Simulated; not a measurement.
# The 1T-SnS2 bilayer (AA) under a gate, part 3 of 3

How does the 1T-SnS2 bilayer (AA) take up charge from its gate?

Plane-wave DFT, PBE-D3(BJ), built-in PAW.

So far. Step 8 (Gated layer, added electrons 6×10¹³ per cm²): Against the uncharged case this takes +4.67 V.

### Step 9. Gated layer, added electrons -6×10¹³ per cm²

input.yaml reads:

```yaml
crystal:
  lattice:
    - [3.6672631248, 0.0, 0.0]
    - [-1.8336315624, 3.1759430284, 0.0]
    - [0.0, 0.0, 45.3779169991]
  atoms:
    - { symbol: S, position: [0.6666666667, 0.3333333333, 0.4032798597] }
    - { symbol: Sn, position: [0.0, 0.0, 0.4359494398] }
    - { symbol: S, position: [0.3333333333, 0.6666666667, 0.4685665736] }
    - { symbol: S, position: [0.6666666667, 0.3333333333, 0.5314334264] }
    - { symbol: Sn, position: [0.0, 0.0, 0.5640505602] }
    - { symbol: S, position: [0.3333333333, 0.6666666667, 0.5967201403] }
  periodic: [true, true, false]
  symmetry: { detect: true }
total_charge: 0.069882
kpoints:
  mp_grid: { grid: [36, 36, 1] }
  band_path:
    path: [[0, 0, 0], [0.5, 0, 0], [0.33333333, 0.33333333, 0], [0, 0, 0]]
    npoints: 16
hamiltonian:
  xc: pbe
  dispersion: d3bj
scf:
  occupations: { method: fermi_dirac, width: 0.05 }
  convergence: { dr2_threshold: 1.0e-10 }
output:
  forces: true
  eigenvalues: true
  dos: { projected: true, e_range: [-3, 3], de: 0.01 }
  write_potential: true
  write_density: true
  volumetric_format: npy
  elf: true
external_charges:
  - { charge: 0, barrier: 10, axis: 3, height: 30.078, sigma: 0.25 }
  - { charge: -0.069882, axis: 3, height: 31.578, sigma: 0.42 }
```

On the command line:

```bash
$ dft run input.yaml --threads 4 --pin off --max-ram 6144MiB --backend cpu --events-out ev --progress --plain --runs-dir out
```

Numbers of over 12 decimals in the logs are rounded to 6 here.

Output:

```text
[...]
Crystal: 6 atoms, lattice volume = 528.517 Å³
Basis set: ecut = 420 eV, 10279 PW (Γ), exchange–correlation on 50×50×640 points (8 copies of the dense FFT grid, shifted against one another)
Bands: 32, of which v1, the nominal top of the filled ones, is band 26 counted from 1 (25 counted from 0)
Symmetry: 6 space group operations
k-points: 127 of 1296 (time reversal used)
[...]
--- Band table (eV; the first three rows and the last of 127) ---
  k-point 0: bands = [... 22 lower, -8.9265, -8.9265, -8.7262, -8.7262, -6.4809, -5.8073, -4.9704, -4.7764, ... 2 higher]
  k-point 1: bands = [... 22 lower, -8.9525, -8.9146, -8.7581, -8.7138, -6.4304, -5.7870, -4.9185, -4.7240, ... 2 higher]
  k-point 2: bands = [... 22 lower, -8.9408, -8.8887, -8.8466, -8.6864, -6.2972, -5.7371, -4.7755, -4.5799, ... 2 higher]
  k-point 126: bands = [... 22 lower, -9.6862, -9.6696, -9.0914, -9.0216, -6.3657, -5.7678, -2.9403, -2.8909, ... 2 higher]
[key lines of the parts left out:]
SCF converged after 13 iterations
Free energy (F): -15659.959435 eV
Fermi energy:    -8.578766 eV
```

The job ended after 1.9 min (4 threads of Arm Neoverse V1, shared host; peak memory 1.9 GiB; 7.5 min of CPU time).

Against the uncharged case this takes -4.75 V.

### Step 10. The series together

This step: plane-wave DFT, PBE-D3(BJ), built-in PAW; charging by gates.

The potential behind each gate is read from every run and counted from the uncharged case.

Voltage on the gate against the layer's Fermi level, from the uncharged case. Table of gate voltage by added electrons:

```csv
added electrons (10¹³ per cm²),gate voltage (V)
-6.00,-4.75
-2.00,-2.03
-0.50,-0.957
0.00,0
0.50,0.957
2.00,2.02
6.00,4.67
```

Charge step over voltage step between neighbouring densities. Table of total capacitance by added electrons:

```csv
added electrons (10¹³ per cm²),total capacitance (µF/cm²)
-4.00,2.36
-1.25,2.24
-0.25,0.837
0.25,0.837
1.25,2.25
4.00,2.42
```

Work function of the face away from the gate. The work function of the far face by added electrons:

```csv
added electrons (1e13 /cm²),work function of the far face (eV)
-6.00,6.54
-2.00,6.55
-0.50,6.53
0.00,5.93
0.50,5.33
2.00,5.30
6.00,5.29
```

By hand: 10¹³ electrons per cm² are 0.001 e/Å², which by Gauss's law end a field of 0.181 V/Å. At 6×10¹³ holes per cm² the field towards a gate is 1.086 V/Å, which over the 4.5 Å from the outer atoms would drop 4.89 V; the run needs 4.75 V.

### Step 11. A changed input

This step: plane-wave DFT, PBE-D3(BJ), built-in PAW.

A run with a changed input: it repeats the earlier run at 0.5 × 10¹³ added electrons per cm² with basis.ecutrho_ratio to 9 and kpoints.mp_grid.shift to [0.5, 0.5, 0.0].

input.yaml, the sections that differ from step 9:

```yaml
total_charge: -0.005824
kpoints:
  mp_grid: { grid: [36, 36, 1], shift: [0.5, 0.5, 0.0] }
output:
  forces: true
  eigenvalues: true
  write_potential: true
  write_density: true
  volumetric_format: npy
external_charges:
  - { charge: 0, barrier: 10, axis: 3, height: 30.078, sigma: 0.25 }
  - { charge: 0.005824, axis: 3, height: 31.578, sigma: 0.42 }
basis:
  ecutrho_ratio: 9
# crystal, hamiltonian, scf: as in step 9
```

Output:

```text
Warning: crystal.symmetry: narrowed to the stabiliser of the k-point mesh — unitary ops 6 → 2; excluded 4 operations that carry a point of the 36×36×1 mesh (shift [0.5, 0.5, 0]) off the mesh (the run samples exactly the mesh kpoints.mp_grid names, as under crystal.symmetry.detect: false, and its converged state has the mesh's symmetry, not the crystal's; ε∞, the Born charges and the force constants of a linear response (`dielectric:` by the response, `phonons.method: dfpt`) are averaged over those of the crystal's operations that the state keeps within a tolerance, where `mesh_tensors`, `unaveraged_element` or `gamma_mean_max_change_ev_ang2` stands beside them; [rest of the remark cut]
[...]
Crystal: 6 atoms, lattice volume = 528.517 Å³
Basis set: ecut = 420 eV, 10279 PW (Γ), exchange–correlation on 80×80×960 points (8 copies of the dense FFT grid, shifted against one another)
Bands: 33, of which v1, the nominal top of the filled ones, is band 26 counted from 1 (25 counted from 0)
Symmetry: 2 space group operations
k-points: 342 of 1296 (time reversal used)
[...]
SCF iter   1: F=—  HF=-15661.587443 eV  |F-HF|=—  |Δ(HF+E_count)|=         —  Δρ=2.14e-2  dr2=3.53e0  ethr=3.10e-3  ⟨swp⟩=18.1  Hψ=99229  notcnv=0  defer=135
[...]
SCF iter  15: F=-15660.579475 eV  HF=-15660.579475 eV  |F-HF|=1.35e-10  |Δ(HF+E_count)|=  2.15e-10  Δρ=6.20e-8  dr2=1.84e-11  ethr=1.00e-12  ⟨swp⟩=24.8  Hψ=111220  notcnv=0
SCF 1 converged in 15 iterations: F = -15660.579475 eV  dr2 = 1.84e-11
[...]
SCF converged after 15 iterations
Free energy (F): -15660.579475 eV
[...]
Internal energy: -15660.578298 eV  (E = F + TS)
E sigma→0 (E₀):  -15660.578887 eV
Entropy (-TS):   -0.001178 eV (-0.196 meV/atom)
Fermi energy:    -5.124021 eV
[...]
--- Forces (eV/Å), atoms and charges each counted from 1 ---
  atom   1  S     -0.00000004     0.00000002    -0.00070382
  atom   2  Sn     0.00000007    -0.00000004    -0.00540281
  atom   3  S      0.00000000    -0.00000000     0.00469992
  atom   4  S      0.00000001    -0.00000001     0.00709443
  atom   5  Sn    -0.00000007     0.00000004    -0.02521095
  atom   6  S      0.00000002    -0.00000001    -0.00182996
  external charge   1     0.00000000     0.00000000     0.02161745
  external charge   2     0.00000000     0.00000000    -0.00026326
  max |Σ_I F_I| component, the external charges' with the atoms': 1.01e-6 eV/Å
--- Band table (eV; the first three rows and the last of 342) ---
  k-point 0: bands = [... 22 lower, -6.7578, -6.7343, -6.6735, -6.6464, -4.3179, -3.6923, -2.7292, -2.6791, ... 3 higher]
  k-point 1: bands = [... 22 lower, -6.8091, -6.7588, -6.6979, -6.6244, -4.1984, -3.6489, -2.6079, -2.5554, ... 3 higher]
  k-point 2: bands = [... 22 lower, -6.9029, -6.7879, -6.6802, -6.5953, -4.0246, -3.5958, -2.4197, -2.3638, ... 3 higher]
  k-point 341: bands = [... 22 lower, -7.2586, -7.0559, -6.9698, -6.7628, -5.0307, -4.8738, -1.8951, -1.7714, ... 3 higher]
```

Run time: 4.9 min. Hardware: 4 threads; peak memory 4.3 GiB.

This step gave:

| Item | Value |
| --- | --- |
| energy at zero smearing | -15660.5789 eV |
| potential beyond the upper barrier and gate, less the barrier, from the Fermi level | 4.915 eV |

```csv
quantity,this run,earlier run,difference
"potential beyond the upper barrier and gate, less the barrier, from the Fermi level (eV)",4.915,4.915,0
```

Nothing in the table moves by 0.01 in its unit.

### Step 12. Varying the input: basis.ecutwfc = "800 eV"

Another changed input: it repeats the earlier run at 0.5 × 10¹³ added electrons per cm² with basis.ecutwfc to 800 eV.

input.yaml, as its differences from that of step 11:

```diff
@@ -16,3 +16,3 @@
 kpoints:
-  mp_grid: { grid: [36, 36, 1], shift: [0.5, 0.5, 0.0] }
+  mp_grid: { grid: [36, 36, 1] }
 hamiltonian:
@@ -33,2 +33,2 @@
 basis:
-  ecutrho_ratio: 9
+  ecutwfc: "800 eV"
```

Output:

```text
[...]
Crystal: 6 atoms, lattice volume = 528.517 Å³
Basis set: ecut = 800 eV, 27359 PW (Γ), exchange–correlation on 72×72×864 points (8 copies of the dense FFT grid, shifted against one another)
Bands: 33, of which v1, the nominal top of the filled ones, is band 26 counted from 1 (25 counted from 0)
Symmetry: 6 space group operations
k-points: 127 of 1296 (time reversal used)
[...]
SCF iter   1: F=—  HF=-15661.593375 eV  |F-HF|=—  |Δ(HF+E_count)|=         —  Δρ=2.14e-2  dr2=3.54e0  ethr=3.10e-3  ⟨swp⟩=18.2  Hψ=37192  notcnv=0  defer=43
[...]
SCF iter  15: F=-15660.586096 eV  HF=-15660.586096 eV  |F-HF|=0.00e0  |Δ(HF+E_count)|=  9.09e-12  Δρ=4.47e-8  dr2=9.94e-12  ethr=1.00e-12  ⟨swp⟩=9.0  Hψ=27589  notcnv=0
SCF 1 converged in 15 iterations: F = -15660.586096 eV  dr2 = 9.94e-12
[...]
SCF converged after 15 iterations
Free energy (F): -15660.586096 eV
[...]
Internal energy: -15660.584918 eV  (E = F + TS)
E sigma→0 (E₀):  -15660.585507 eV
Entropy (-TS):   -0.001178 eV (-0.196 meV/atom)
Fermi energy:    -5.123760 eV
[...]
--- Forces (eV/Å), atoms and charges each counted from 1 ---
  atom   1  S      0.00000000     0.00000000     0.00126882
  atom   2  Sn     0.00000000    -0.00000000    -0.00540270
  atom   3  S      0.00000000     0.00000000     0.00279057
  atom   4  S      0.00000000     0.00000000     0.00900258
  atom   5  Sn     0.00000000     0.00000000    -0.02520700
  atom   6  S      0.00000000     0.00000000    -0.00380480
  external charge   1     0.00000000     0.00000000     0.02161614
  external charge   2     0.00000000     0.00000000    -0.00026328
  max |Σ_I F_I| component, the external charges' with the atoms': 3.35e-7 eV/Å
--- Band table (eV; the first three rows and the last of 127) ---
  k-point 0: bands = [... 22 lower, -6.7380, -6.7380, -6.6545, -6.6545, -4.3574, -3.7074, -2.7685, -2.7195, ... 3 higher]
  k-point 1: bands = [... 22 lower, -6.7698, -6.7256, -6.6850, -6.6408, -4.3048, -3.6872, -2.7171, -2.6666, ... 3 higher]
  k-point 2: bands = [... 22 lower, -6.8309, -6.7631, -6.6997, -6.6107, -4.1659, -3.6379, -2.5748, -2.5214, ... 3 higher]
  k-point 126: bands = [... 22 lower, -7.5478, -7.5455, -6.9637, -6.9565, -4.2269, -3.6683, -0.7992, -0.7909, ... 3 higher]
```

Run time: 5.2 min. Hardware: 4 threads; peak memory 4.4 GiB; 21 min of CPU time.

Numbers from this step:

```
energy at zero smearing : -15660.5855 eV
```

```csv
quantity,this run,earlier run,difference
"potential beyond the upper barrier and gate, less the barrier, from the Fermi level (eV)",4.915,4.915,-2.0e-4
```

Nothing in the table moves by 0.01 in its unit.

### Step 13. Results

| Quantity | Value |
| --- | --- |
| gap with uncharged gates | 1.52 eV |
| gate voltage at 6×10¹³ holes per cm² | -4.75 V |
| gate voltage at 6×10¹³ electrons per cm² | +4.67 V |
| total capacitance near 4×10¹³ holes per cm² | 2.36 µF/cm² |

What this shows: Putting 6×10¹³ holes per cm² on the layer takes -4.75 V on the gate; how far the Fermi level moves against the bands is taken for single layers without spin and with an even electron count alone. Between the first holes and the first electrons the voltage runs over 1.91 V: the drop across the plates for that charge, plus the way of the Fermi level through the region of the 1.52 eV gap. The zero of the voltage lies where the smearing puts the uncharged Fermi level. Plates 4.5 Å apart would give 1.97 µF/cm² in vacuum; the computed total runs from 0.84 to 2.42 µF/cm². A value over that of the plates means that the screening charge has its centre outside the outer atoms; a low density of states works the other way. Few carriers sample few k-points, so the slopes at the lowest densities depend on the mesh and on the temperature. The gates are charged sheets behind model barriers, not atoms. Spin-orbit coupling is left out, which matters for the bands of elements this heavy.

[Logs are printed without paths, hosts, clocks, repeated set-up lines and the standing remarks that a program may print on its own settings, such as how far it seeks lower states.]

[Hosts, paths, dates, database ids (printed as entryN), source tags and the programs' standing remarks are cut or masked in the printed files.]

[Maps of the electrostatic potential energy from the program leave out the sawtooth potential of an applied field or a dipole correction, so their vacuum need not be flat; planar profiles and work functions include it.]
